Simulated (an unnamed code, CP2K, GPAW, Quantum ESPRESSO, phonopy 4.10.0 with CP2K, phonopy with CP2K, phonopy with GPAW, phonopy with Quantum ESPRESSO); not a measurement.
## CdH2 (Fm-3m): zone-centre modes from displaced atoms: force constants by phonopy, CP2K PBE DZVP-MOLOPT-SR-GTH

phonopy 4.10.0 with CP2K 2026.2; DFT PBE, Gaussian and plane waves, DZVP-MOLOPT-SR-GTH basis, GTH pseudopotentials.

The structure was built from a prototype and need not be the compound's stable phase.

It takes space group Fm-3m (No. 225, cubic). Conventional cell: a = 5.098 Å, b = 5.098 Å, c = 5.098 Å, α = 90.00°, β = 90.00°, γ = 90.00°. Nearest to Cd lie 8 H at 2.21 Å. Nearest to H lie 4 Cd at 2.21 Å. Farther neighbours are not listed.

Numbers from this step:

```yaml
highest_optical_zone_centre_mode_no_lo_to_term: 655.5 cm⁻¹
lowest_optical_zone_centre_mode: -374.0 cm⁻¹
```

No LO-TO term; unit eigenvectors of the mass-weighted matrix. Modes at Γ, with each element's share of the kinetic energy (negative means imaginary):

```csv
mode,frequency (cm⁻¹),symmetry,Cd %,H %
1,-374.0,T1u,2,98
2,-374.0,T1u,2,98
3,-374.0,T1u,2,98
4,0.0,T1u,98,2
5,0.0,T1u,98,2
6,0.0,T1u,98,2
7,655.5,T2g,0,100
8,655.5,T2g,0,100
9,655.5,T2g,0,100
```

The highest optical mode goes from 631 cm⁻¹ in the first level to 655 cm⁻¹ in the same cell.

Q: Write an input that reproduces this.

The system, level and task follow from the heading and the kind of results. Meshes, cutoffs and thresholds can't be read from the results; these are the ones that the run used.

phonons.py

```python
import numpy as np
import phonopy

ph = phonopy.load('phonopy_disp.yaml', produce_fc=False, is_nac=False)
f = np.load('forces.npy')
ph.forces = f - f.mean(axis=1, keepdims=True)
ph.produce_force_constants()
ph.symmetrize_force_constants()
ph.run_qpoints([[0, 0, 0]])
print('THz', np.round(ph.qpoints.frequencies[0], 3))
ph.set_irreps([0, 0, 0], degeneracy_tolerance=0.05)
ph.show_irreps()
```

Started as:

```bash
$ python phonons.py
```

The run (CP2K, forces on displaced supercells, PBE, CdH2, 3 atoms, k-mesh 14×14×14, basis DZVP-MOLOPT-SR-GTH, supercell 1×1×1) took 4.8 min on 4 threads of Arm Neoverse V1, shared host.

[Host names and launcher messages were left out of these logs when they were recorded.]

[Logs are printed without paths, hosts, clocks, repeated set-up lines and the standing remarks that a program may print on its own settings, such as how far it seeks lower states.]

[Hosts, paths, dates, database ids (printed as entryN), source tags and the programs' standing remarks are cut or masked in the printed files.]

[This study's Quantum ESPRESSO runs used version 7.5.]
